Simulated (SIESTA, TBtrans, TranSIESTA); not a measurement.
# Green-function transport: 1 layer of W in Ag(111), on the host's in-plane sites, first of a series, part 2 of 3

How does the conductance change along a series of junctions, the first being 1 layer of W in Ag(111), on the host's in-plane sites? The current runs along the third cell vector; the first and last atoms are layers of the leads.

SIESTA 5.4.2 and TBtrans 5.4.2; LDA, numerical atomic orbitals (DZP), PseudoDojo norm-conserving files converted to PSML; Green functions with half-infinite leads (the session's first sound run).

So far. Step 2 (One principal layer of the lead): SIESTA lists orbital radii in bohr. The longest on the lead's atoms, 6.78 bohr, is 3.59 Å, so two such orbitals overlap up to 7.17 Å; the nearest atoms of layers two apart are 9.73 Å apart. The projectors of the pseudopotentials let the Hamiltonian reach a little farther than the overlap. Step 3 (The junction at zero bias, 15 atoms, case layers 1): This run is periodic; the leads' self-energies come in only at the next step.

## (4) Transmission at zero bias, 15 atoms, case layers 1

This step: LDA, numerical atomic orbitals (DZP), PseudoDojo norm-conserving files converted to PSML; Hamiltonian of the periodic cell between leads' self-energies (TBtrans 5.4.2).

With the Hamiltonian fixed, the transmission follows on an energy grid along the real axis; no further self-consistency is needed.

TBT.fdf reads:

```
TS.Voltage 0 eV
TBT.HS DEV.TSHS
%block TBT.k
  18 0 0 0.0
  0 18 0 0.0
  0 0 1 0.0
%endblock TBT.k
%block TBT.Contour.line
  from -1.02 eV to 1.02 eV
  delta 0.04 eV
  method mid-rule
%endblock TBT.Contour.line
TBT.T.Bulk true
TBT.DOS.Gf true
TBT.T.Eig 0
TBT.Elecs.Eta 0.0001 eV
%include DEV.fdf
```

Started as:

```
OMP_NUM_THREADS=1 mpirun -n 4 tbtrans TBT.fdf > s0.tbt0.out
```

What it wrote:

```text
[set-up: chosen lines alone; mixer, timer, moment and ruler lines and repeats of a warning are left out throughout]
                           *  WELCOME TO TBtrans  *
reinit: Reading from file TBT.fdf
reinit: System Label: DEV
tbt: Number of transport k-points = 164
tbt: Electronic temperature (reference)             =  300.0000 K
tbt: No applied bias
tbt:           >> Electrodes <<
tbt: >> Left
tbt:   Chemical shift                               =    0.000000 eV
tbt:   Electronic temperature                       =  300.000000 K
tbt:   Electrode self-energy imaginary Eta          =  0.1000E-03 eV
tbt: >> Right
tbt:   Chemical shift                               =    0.000000 eV
tbt:   Electronic temperature                       =  300.000000 K
tbt:   Electrode self-energy imaginary Eta          =  0.1000E-03 eV
ts:              >> TBtrans contour <<
 Left principal cell is perfect!
 Right principal cell is perfect!
Region (9): [A]-device
  [ 4 -- 12 ]
  [ 1 -- 3 ]
  [ 4 -- 5 ]
  [ 13 -- 15 ]
  [ 11 -- 12 ]
Region (4): [TRI] device region
tbt: [memory] sum of electrode and sparse: 4.786 MB
tbt: Estimated file size of DEV.TBT.nc: 9.199 MB
[...]
Currents (ensure entire Fermi function window):
Left -> Right, V [V] / I [A]:  0.00000     V /  0.00000     A
Left -> Right, V [V] / P [W]:  0.00000     V /  0.00000     W
```

It took 50 s on 4 MPI ranks of Arm Neoverse V1, shared host; peak memory 0.19 GiB.

Numbers from this step:

```
transmission at the Fermi level : 0.5066
open channels of the lead       : 0.8053
conductance                     : 0.5121 G₀
conductance per area            : 5.32e14 S/m²
thermopower                     : 3.221 μV/K
```

One spin. Transmission against energy, zero at the Fermi level:

```
energy (eV)  transmission
     -1.000         0.303
     -0.920         0.333
     -0.800         0.360
     -0.720         0.374
     -0.600         0.407
     -0.520         0.408
     -0.440         0.422
     -0.320         0.520
     -0.240         0.516
     -0.160         0.536
     -0.040         0.528
      0.000         0.507
      0.040         0.503
      0.160         0.482
      0.240         0.459
      0.320         0.457
      0.440         0.454
      0.520         0.466
      0.600         0.456
      0.720         0.465
      0.800         0.467
      0.920         0.460
      1.000         0.458
```

At the mean Fermi level; k in fractions of b1, b2. Transmission by k, the first 40 of 164 rows:

| k1 | k2 | weight | t |
| --- | --- | --- | --- |
| -0.4444 | -2.09e-17 | 0.006173 | 0.9527 |
| -0.3889 | 2.33e-17 | 0.006173 | 0.9377 |
| -0.3333 | -3.27e-18 | 0.006173 | 0.201 |
| -0.2778 | 1.98e-18 | 0.006173 | 0.9806 |
| -0.2222 | -1.04e-17 | 0.006173 | 0.4984 |
| -0.1667 | -1.64e-18 | 0.006173 | 0.1108 |
| -0.1111 | -5.22e-18 | 0.006173 | 0.2309 |
| -0.05556 | -2.61e-18 | 0.006173 | 1.05e-6 |
| 0 | 0 | 0.003086 | 1.26e-9 |
| 0.5 | 2.97e-17 | 0.003086 | 0.6444 |
| -0.4444 | 0.05556 | 0.006173 | 0.7707 |
| -0.3889 | 0.05556 | 0.006173 | 0.9973 |
| -0.3333 | 0.05556 | 0.006173 | 0.5439 |
| -0.2778 | 0.05556 | 0.006173 | 0.9602 |
| -0.2222 | 0.05556 | 0.006173 | 0.6756 |
| -0.1667 | 0.05556 | 0.006173 | 0.2105 |
| -0.1111 | 0.05556 | 0.006173 | 0.03221 |
| -0.05556 | 0.05556 | 0.006173 | 0.3737 |
| 0 | 0.05556 | 0.006173 | 1.05e-6 |
| 0.05556 | 0.05556 | 0.006173 | 1.05e-6 |
| 0.1111 | 0.05556 | 0.006173 | 0.3737 |
| 0.1667 | 0.05556 | 0.006173 | 0.03221 |
| 0.2222 | 0.05556 | 0.006173 | 0.2105 |
| 0.2778 | 0.05556 | 0.006173 | 0.6756 |
| 0.3333 | 0.05556 | 0.006173 | 0.9602 |
| 0.3889 | 0.05556 | 0.006173 | 0.5439 |
| 0.4444 | 0.05556 | 0.006173 | 0.9973 |
| 0.5 | 0.05556 | 0.006173 | 0.7706 |
| -0.4444 | 0.1111 | 0.006173 | 1.89e-11 |
| -0.3889 | 0.1111 | 0.006173 | 0.9786 |
| -0.3333 | 0.1111 | 0.006173 | 0.5177 |
| -0.2778 | 0.1111 | 0.006173 | 0.9505 |
| -0.2222 | 0.1111 | 0.006173 | 0.7408 |
| -0.1667 | 0.1111 | 0.006173 | 0.3226 |
| -0.1111 | 0.1111 | 0.006173 | 0.05758 |
| -0.05556 | 0.1111 | 0.006173 | 0.03221 |
| 0 | 0.1111 | 0.006173 | 0.2309 |
| 0.05556 | 0.1111 | 0.006173 | 0.3737 |
| 0.1111 | 0.1111 | 0.006173 | 0.2309 |
| 0.1667 | 0.1111 | 0.006173 | 0.03221 |

Mulliken DOS an atom, one spin over height of the atomic layer and energy from the Fermi level.

Values in states/eV, 22 rows by 9 columns, each cell a mean:
```
0.14 0.15 0.11 0.44 0.11 0.15 0.14 0.14 0.11
0.15 0.15 0.11 0.44 0.11 0.15 0.16 0.16 0.11
0.16 0.14 0.10 0.41 0.10 0.14 0.18 0.20 0.15
0.16 0.13 0.10 0.42 0.10 0.13 0.17 0.21 0.20
0.13 0.11 0.11 0.49 0.11 0.11 0.13 0.14 0.15
0.12 0.10 0.10 0.54 0.10 0.10 0.12 0.11 0.12
0.12 0.10 0.10 0.44 0.10 0.10 0.12 0.10 0.11
0.12 0.10 0.10 0.43 0.10 0.10 0.12 0.11 0.11
0.13 0.13 0.19 1.01 0.19 0.12 0.13 0.11 0.11
0.12 0.11 0.14 0.66 0.14 0.11 0.12 0.12 0.11
0.12 0.11 0.10 0.38 0.10 0.11 0.12 0.13 0.12
0.12 0.13 0.11 0.40 0.11 0.13 0.12 0.13 0.13
0.13 0.14 0.11 0.43 0.11 0.14 0.13 0.13 0.13
0.14 0.15 0.12 0.54 0.12 0.15 0.15 0.13 0.13
0.17 0.17 0.13 0.54 0.13 0.17 0.18 0.17 0.14
0.16 0.15 0.11 0.60 0.11 0.15 0.17 0.19 0.17
0.13 0.13 0.09 0.51 0.09 0.13 0.14 0.15 0.14
0.08 0.09 0.08 0.57 0.08 0.09 0.08 0.09 0.08
0.08 0.10 0.08 0.52 0.08 0.10 0.09 0.09 0.09
0.09 0.10 0.08 0.50 0.08 0.10 0.09 0.10 0.09
0.09 0.11 0.08 0.51 0.08 0.11 0.10 0.10 0.10
0.10 0.11 0.07 0.43 0.07 0.11 0.10 0.10 0.11
```
Columns: height of the atomic layer (Å) from 8.39 to 27.3; rows upwards: energy from the Fermi level (eV) from -1 to 1.

One spin. The open channels of the lead by energy, zero at the Fermi level:

```
energy (eV)  open channels of the lead
     -1.000                      0.670
     -0.920                      0.670
     -0.800                      0.670
     -0.720                      0.670
     -0.600                      0.670
     -0.520                      0.707
     -0.440                      0.744
     -0.320                      0.818
     -0.240                      0.824
     -0.160                      0.824
     -0.040                      0.824
      0.000                      0.805
      0.040                      0.805
      0.160                      0.805
      0.240                      0.805
      0.320                      0.805
      0.440                      0.805
      0.520                      0.805
      0.600                      0.830
      0.720                      0.879
      0.800                      0.879
      0.920                      0.879
      1.000                      0.879
```

One spin; device region. Density of states, device against energy, zero at the Fermi level; read off at these points:

energy (eV), density of states, device (states/eV) and a bar from the least value:
```
   -1.000       1.20 
   -0.920       1.26 #
   -0.800       1.24 #
   -0.720       1.19 
   -0.600       1.27 #
   -0.520       1.54 #####
   -0.440       1.79 ########
   -0.400       1.88 #########
   -0.320       1.86 #########
   -0.240       1.64 ######
   -0.160       1.45 ###
   -0.040       1.42 ###
    0.000       1.30 ##
    0.040       1.29 #
    0.120       1.71 #######
    0.160       1.40 ###
    0.200       3.40 ##############################
    0.240       1.37 ##
    0.320       1.28 #
    0.440       1.30 #
    0.520       1.50 ####
    0.600       1.45 ####
    0.720       1.66 ######
    0.800       1.59 #####
    0.920       1.50 ####
    1.000       1.47 ####
```

The conductance is 0.512 G0. By hand: With G0 = 2e²/h = 77.48 µS, G = 0.512 × 77.48 µS = 39.7 µS, a resistance of 25.2 kΩ a cell. Mott's formula S = −(π²k²T/3e) d ln T/dE has the factor 7.33 µV/K × eV at 300 K; T(−0.05 eV) = 0.5290 and T(+0.05 eV) = 0.5019 give a slope of -0.526 per eV and S ≈ 3.85 µV/K, against 3.22 from the full integral. Per area that is a resistance of 0.00188 Ω µm², or 0.693 fΩ m² once the contact resistance of the lead's 0.8113 channels (thermal mean) is taken off.

## (5) The junction at zero bias, 15 atoms, case layers 2

This step: LDA, numerical atomic orbitals (DZP), PseudoDojo norm-conserving files converted to PSML; periodic run of the junction (SIESTA 5.4.2).

System of this step: 2 layers of W in Ag(111), on the host's in-plane sites. The cell holds 15 atoms: 13 Ag and 2 W. Its edges and angles: a = 2.934 Å, b = 2.934 Å, c = 35.460 Å, α = 90.0°, β = 90.0°, γ = 60.0°. Regions: left electrode layer, 3 atoms (3 Ag); scattering region, 9 atoms (7 Ag and 2 W); right electrode layer, 3 atoms (3 Ag). The structure's axis is c.

Changed here: layers 2.

DEV.fdf reads:

```
SystemLabel DEV
NumberOfAtoms 15
NumberOfSpecies 2
%block ChemicalSpeciesLabel
  1 47 Ag
  2 74 W
%endblock ChemicalSpeciesLabel
LatticeConstant 1.0 Ang
%block LatticeVectors
  2.934493 0.000000 0.000000
  1.467247 2.541346 0.000000
  0.000000 0.000000 35.460104
%endblock LatticeVectors
AtomicCoordinatesFormat Ang
%block AtomicCoordinatesAndAtomicSpecies
  0.000000 0.000000 1.198002 1
  1.467247 0.847115 3.594005 1
  2.934493 1.694230 5.990009 1
  0.000000 0.000000 8.386013 1
  1.467247 0.847115 10.782016 1
  2.934493 1.694230 13.178020 1
  0.000000 0.000000 15.454036 2
  1.467247 0.847115 17.610065 2
  2.934493 1.694230 19.886081 1
  0.000000 0.000000 22.282085 1
  1.467247 0.847115 24.678088 1
  2.934493 1.694230 27.074092 1
  0.000000 0.000000 29.470095 1
  1.467247 0.847115 31.866099 1
  2.934493 1.694230 34.262103 1
%endblock AtomicCoordinatesAndAtomicSpecies
XC.Functional LDA
XC.Authors PW92
PAO.BasisSize DZP
PAO.EnergyShift 0.01 Ry
PAO.SplitNorm 0.15
Mesh.Cutoff 300 Ry
ElectronicTemperature 300 K
Spin non-polarized
MaxSCFIterations 200
SCF.MustConverge true
SCF.DM.Tolerance 0.0001
SCF.H.Tolerance 0.001 eV
SCF.Mixer.Method Pulay
SCF.Mixer.Weight 0.05
SCF.Mixer.History 10
WriteMullikenPop 1
%block kgrid.MonkhorstPack
  10 0 0 0.0
  0 10 0 0.0
  0 0 2 0.0
%endblock kgrid.MonkhorstPack
%block TS.Elecs
  Left
  Right
%endblock TS.Elecs
%block TS.Elec.Left
  HS ELEC.TSHS
  DM-init bulk
  chemical-potential Left
  semi-inf-direction -A3
  electrode-position 1
  bulk true
  Eta 0.0001 eV
  Out-of-core true
  tbt.Out-of-core false
%endblock TS.Elec.Left
%block TS.Elec.Right
  HS ELEC.TSHS
  DM-init bulk
  chemical-potential Right
  semi-inf-direction +A3
  electrode-position end -1
  bulk true
  Eta 0.0001 eV
  Out-of-core true
  tbt.Out-of-core false
%endblock TS.Elec.Right
%block TS.ChemPots
  Left
  Right
%endblock TS.ChemPots
%block TS.ChemPot.Left
  mu V/2
  contour.eq
    begin
      C-Left
      T-Left
    end
%endblock TS.ChemPot.Left
%block TS.Contour.C-Left
  part circle
  from -110.0 eV + V/2 to -10 kT + V/2
  points 40
  method g-legendre
%endblock TS.Contour.C-Left
%block TS.Contour.T-Left
  part tail
  from prev to inf
  points 10
  method g-fermi
%endblock TS.Contour.T-Left
%block TS.ChemPot.Right
  mu -V/2
  contour.eq
    begin
      C-Right
      T-Right
    end
%endblock TS.ChemPot.Right
%block TS.Contour.C-Right
  part circle
  from -110.0 eV - V/2 to -10 kT - V/2
  points 40
  method g-legendre
%endblock TS.Contour.C-Right
%block TS.Contour.T-Right
  part tail
  from prev to inf
  points 10
  method g-fermi
%endblock TS.Contour.T-Right
TS.Elecs.Neglect.Principal true
TS.Contours.Eq.Pole 2.5 eV
%block TS.Contours.nEq
  neq
%endblock TS.Contours.nEq
%block TS.Contour.nEq.neq
  part line
  from -|V|/2 - 5 kT to |V|/2 + 5 kT
  delta 0.02 eV
  method mid-rule
%endblock TS.Contour.nEq.neq
Diag.ParallelOverK true
SaveElectrostaticPotential true
DM.UseSaveDM true
SolutionMethod diagon
TS.HS.Save true
```

Started as:

```
OMP_NUM_THREADS=1 mpirun -n 4 siesta DEV.fdf > s1.scf0.out
```

What it wrote:

```text
[...]
initatomlists: Number of atoms, orbitals, and projectors:     15   285   298
siesta: k-grid: Number of k-points = 116
Attempting to read DM from file... Failed...
InitMesh: MESH = 30 x 30 x 384 = 345600
[...]
iscf     Eharris(eV)        E_KS(eV)     FreeEng(eV)     dDmax    Ef(eV) dHmax(eV)
[...]
scf:   28   -58938.391875   -58938.391876   -58938.406383  0.000043 -2.654289  0.001775
   scf:   29   -58938.391877   -58938.391877   -58938.406384  0.000015 -2.654316  0.001494
   scf:   30   -58938.391875   -58938.391876   -58938.406384  0.000040 -2.654380  0.001056
   scf:   31   -58938.391874   -58938.391875   -58938.406384  0.000043 -2.654461  0.000745
[...]
SCF Convergence by DM+H criterion
max |DM_out - DM_in|         :     0.0000425056
max |H_out - H_in|      (eV) :     0.0007454003
SCF cycle converged after 31 iterations
siesta:         Total =  -58938.391875
siesta:         Fermi =      -2.654461
Job completed
```

Elapsed: 1.8 min, on 4 MPI ranks; peak memory 0.92 GiB.

Counted from each run's Fermi level, the end layer's on-site energies lie 0.012 eV from those of the bulk electrode, a small step on average.

## (6) T(E) at 0 V, 15 atoms, case layers 2

This step: LDA, numerical atomic orbitals (DZP), PseudoDojo norm-conserving files converted to PSML; Hamiltonian of the periodic cell between leads' self-energies (TBtrans 5.4.2).

TBT.fdf is that of step 4.

Started as:

```
OMP_NUM_THREADS=1 mpirun -n 4 tbtrans TBT.fdf > s1.tbt0.out
```

What it wrote:

```text
[set-up: chosen lines alone; mixer, timer, moment and ruler lines and repeats of a warning are left out throughout]
                           *  WELCOME TO TBtrans  *
reinit: Reading from file TBT.fdf
reinit: System Label: DEV
tbt: Number of transport k-points = 164
tbt: Electronic temperature (reference)             =  300.0000 K
tbt: No applied bias
tbt:           >> Electrodes <<
tbt: >> Left
tbt:   Chemical shift                               =    0.000000 eV
tbt:   Electronic temperature                       =  300.000000 K
[...]
tbt:   Electronic temperature                       =  300.000000 K
tbt:   Electrode self-energy imaginary Eta          =  0.1000E-03 eV
ts:              >> TBtrans contour <<
 Left principal cell is perfect!
 Right principal cell is perfect!
Region (9): [A]-device
  [ 4 -- 12 ]
  [ 1 -- 3 ]
  [ 4 -- 5 ]
  [ 13 -- 15 ]
  [ 11 -- 12 ]
Region (4): [TRI] device region
tbt: [memory] sum of electrode and sparse: 4.982 MB
tbt: Estimated file size of DEV.TBT.nc: 9.199 MB
[...]
Currents (ensure entire Fermi function window):
Left -> Right, V [V] / I [A]:  0.00000     V /  0.00000     A
Left -> Right, V [V] / P [W]:  0.00000     V /  0.00000     W
```

Elapsed: 51 s, on 4 MPI ranks; peak memory 0.19 GiB.

One spin. The transmission by energy, zero at the Fermi level:

```
energy (eV)  transmission
     -1.000         0.323
     -0.960         0.329
     -0.880         0.334
     -0.840         0.348
     -0.800         0.353
     -0.720         0.358
     -0.680         0.379
     -0.640         0.390
     -0.560         0.414
     -0.520         0.465
     -0.440         0.460
     -0.400         0.470
     -0.360         0.471
     -0.280         0.549
     -0.240         0.558
     -0.200         0.548
     -0.160         0.565
     -0.120         0.563
     -0.080         0.558
     -0.040         0.551
      0.000         0.540
      0.040         0.542
      0.080         0.535
      0.120         0.538
      0.200         0.506
      0.240         0.510
      0.280         0.467
      0.360         0.402
      0.400         0.378
      0.440         0.349
      0.520         0.365
      0.560         0.371
      0.600         0.375
      0.640         0.360
      0.680         0.339
      0.720         0.342
      0.800         0.343
      0.840         0.341
      0.880         0.338
      0.960         0.331
      1.000         0.327
```

The conductance is 0.544 G0, 6.3 % over that of the case layers 1. Per area that is a resistance of 0.00177 Ω µm², or 0.582 fΩ m² once the contact resistance of the lead's 0.8113 channels (thermal mean) is taken off.

## (7) Self-consistent junction, 0 V, 15 atoms, case layers 3

This step: LDA, numerical atomic orbitals (DZP), PseudoDojo norm-conserving files converted to PSML; periodic run of the junction (SIESTA 5.4.2).

System of this step: 3 layers of W in Ag(111), on the host's in-plane sites. The cell holds 15 atoms: 12 Ag and 3 W. Cell: a = 2.934 Å, b = 2.934 Å, c = 35.220 Å, α = 90.0°, β = 90.0°, γ = 60.0°. Regions: left electrode layer, 3 atoms (3 Ag); scattering region, 9 atoms (6 Ag and 3 W); right electrode layer, 3 atoms (3 Ag). The structure's axis is c.

Changed here: layers 3.

Changes to DEV.fdf since step 5:

```diff
@@ -11,3 +11,3 @@
   1.467247 2.541346 0.000000
-  0.000000 0.000000 35.460104
+  0.000000 0.000000 35.220129
 %endblock LatticeVectors
@@ -23,9 +23,9 @@
   1.467247 0.847115 17.610065 2
-  2.934493 1.694230 19.886081 1
-  0.000000 0.000000 22.282085 1
-  1.467247 0.847115 24.678088 1
-  2.934493 1.694230 27.074092 1
-  0.000000 0.000000 29.470095 1
-  1.467247 0.847115 31.866099 1
-  2.934493 1.694230 34.262103 1
+  2.934493 1.694230 19.766093 2
+  0.000000 0.000000 22.042110 1
+  1.467247 0.847115 24.438113 1
+  2.934493 1.694230 26.834117 1
+  0.000000 0.000000 29.230120 1
+  1.467247 0.847115 31.626124 1
+  2.934493 1.694230 34.022128 1
 %endblock AtomicCoordinatesAndAtomicSpecies
```

Started as:

```
OMP_NUM_THREADS=1 mpirun -n 4 siesta DEV.fdf > s2.scf0.out
```

What it wrote:

```text
[...]
initatomlists: Number of atoms, orbitals, and projectors:     15   285   312
siesta: k-grid: Number of k-points = 116
Attempting to read DM from file... Failed...
InitMesh: MESH = 30 x 30 x 384 = 345600
[...]
iscf     Eharris(eV)        E_KS(eV)     FreeEng(eV)     dDmax    Ef(eV) dHmax(eV)
[...]
scf:   26   -56787.009194   -56787.009194   -56787.024525  0.000208 -2.718784  0.002855
   scf:   27   -56787.009192   -56787.009193   -56787.024525  0.000026 -2.718917  0.002842
   scf:   28   -56787.009193   -56787.009193   -56787.024526  0.000078 -2.719108  0.001904
   scf:   29   -56787.009193   -56787.009193   -56787.024526  0.000093 -2.719358  0.000902
[...]
SCF Convergence by DM+H criterion
max |DM_out - DM_in|         :     0.0000925015
max |H_out - H_in|      (eV) :     0.0009020994
SCF cycle converged after 29 iterations
siesta:         Total =  -56787.009193
siesta:         Fermi =      -2.719358
Job completed
```

Elapsed: 1.7 min, on 4 MPI ranks; peak memory 0.93 GiB.

Counted from each run's Fermi level, the end layer's on-site energies lie 0.0039 eV from those of the bulk electrode, a small step on average.

## (8) Transmission at zero bias, 15 atoms, case layers 3

This step: LDA, numerical atomic orbitals (DZP), PseudoDojo norm-conserving files converted to PSML; Hamiltonian of the periodic cell between leads' self-energies (TBtrans 5.4.2).

TBT.fdf is that of step 6.

Started as:

```
OMP_NUM_THREADS=1 mpirun -n 4 tbtrans TBT.fdf > s2.tbt0.out
```

What it wrote:

```text
[set-up: chosen lines alone; mixer, timer, moment and ruler lines and repeats of a warning are left out throughout]
                           *  WELCOME TO TBtrans  *
reinit: Reading from file TBT.fdf
reinit: System Label: DEV
tbt: Number of transport k-points = 164
tbt: Electronic temperature (reference)             =  300.0000 K
tbt: No applied bias
tbt:           >> Electrodes <<
tbt: >> Left
tbt:   Chemical shift                               =    0.000000 eV
tbt:   Electronic temperature                       =  300.000000 K
[...]
tbt:   Electronic temperature                       =  300.000000 K
tbt:   Electrode self-energy imaginary Eta          =  0.1000E-03 eV
ts:              >> TBtrans contour <<
 Left principal cell is perfect!
 Right principal cell is perfect!
Region (9): [A]-device
  [ 4 -- 12 ]
  [ 1 -- 3 ]
  [ 4 -- 5 ]
  [ 13 -- 15 ]
  [ 11 -- 12 ]
Region (4): [TRI] device region
tbt: [memory] sum of electrode and sparse: 5.211 MB
tbt: Estimated file size of DEV.TBT.nc: 9.199 MB
[...]
Currents (ensure entire Fermi function window):
Left -> Right, V [V] / I [A]:  0.00000     V /  0.00000     A
Left -> Right, V [V] / P [W]:  0.00000     V /  0.00000     W
```

It took 51 s on 4 MPI ranks; peak memory 0.21 GiB.

One spin. Transmission against energy, zero at the Fermi level:

```
energy (eV)  transmission
     -1.000         0.397
     -0.920         0.371
     -0.800         0.345
     -0.720         0.338
     -0.600         0.300
     -0.520         0.277
     -0.440         0.308
     -0.320         0.400
     -0.240         0.436
     -0.160         0.441
     -0.040         0.515
      0.000         0.476
      0.040         0.445
      0.160         0.375
      0.240         0.357
      0.320         0.402
      0.440         0.360
      0.520         0.332
      0.600         0.291
      0.720         0.331
      0.800         0.333
      0.880         0.350
      0.920         0.343
      1.000         0.349
```

The conductance is 0.473 G0, 7.6 % under that of the case layers 1. Per area that is a resistance of 0.00203 Ω µm², or 0.848 fΩ m² once the contact resistance of the lead's 0.8113 channels (thermal mean) is taken off.

(Continued in part 3 of 3.)

[Logs are printed without paths, hosts, clocks, repeated set-up lines and the standing remarks that a program may print on its own settings, such as how far it seeks lower states.]

[Hosts, paths, dates, database ids (printed as entryN), source tags and the programs' standing remarks are cut or masked in the printed files.]

[The hand estimate by Mott's formula is printed only where it lies within 25 % of the full integral.]
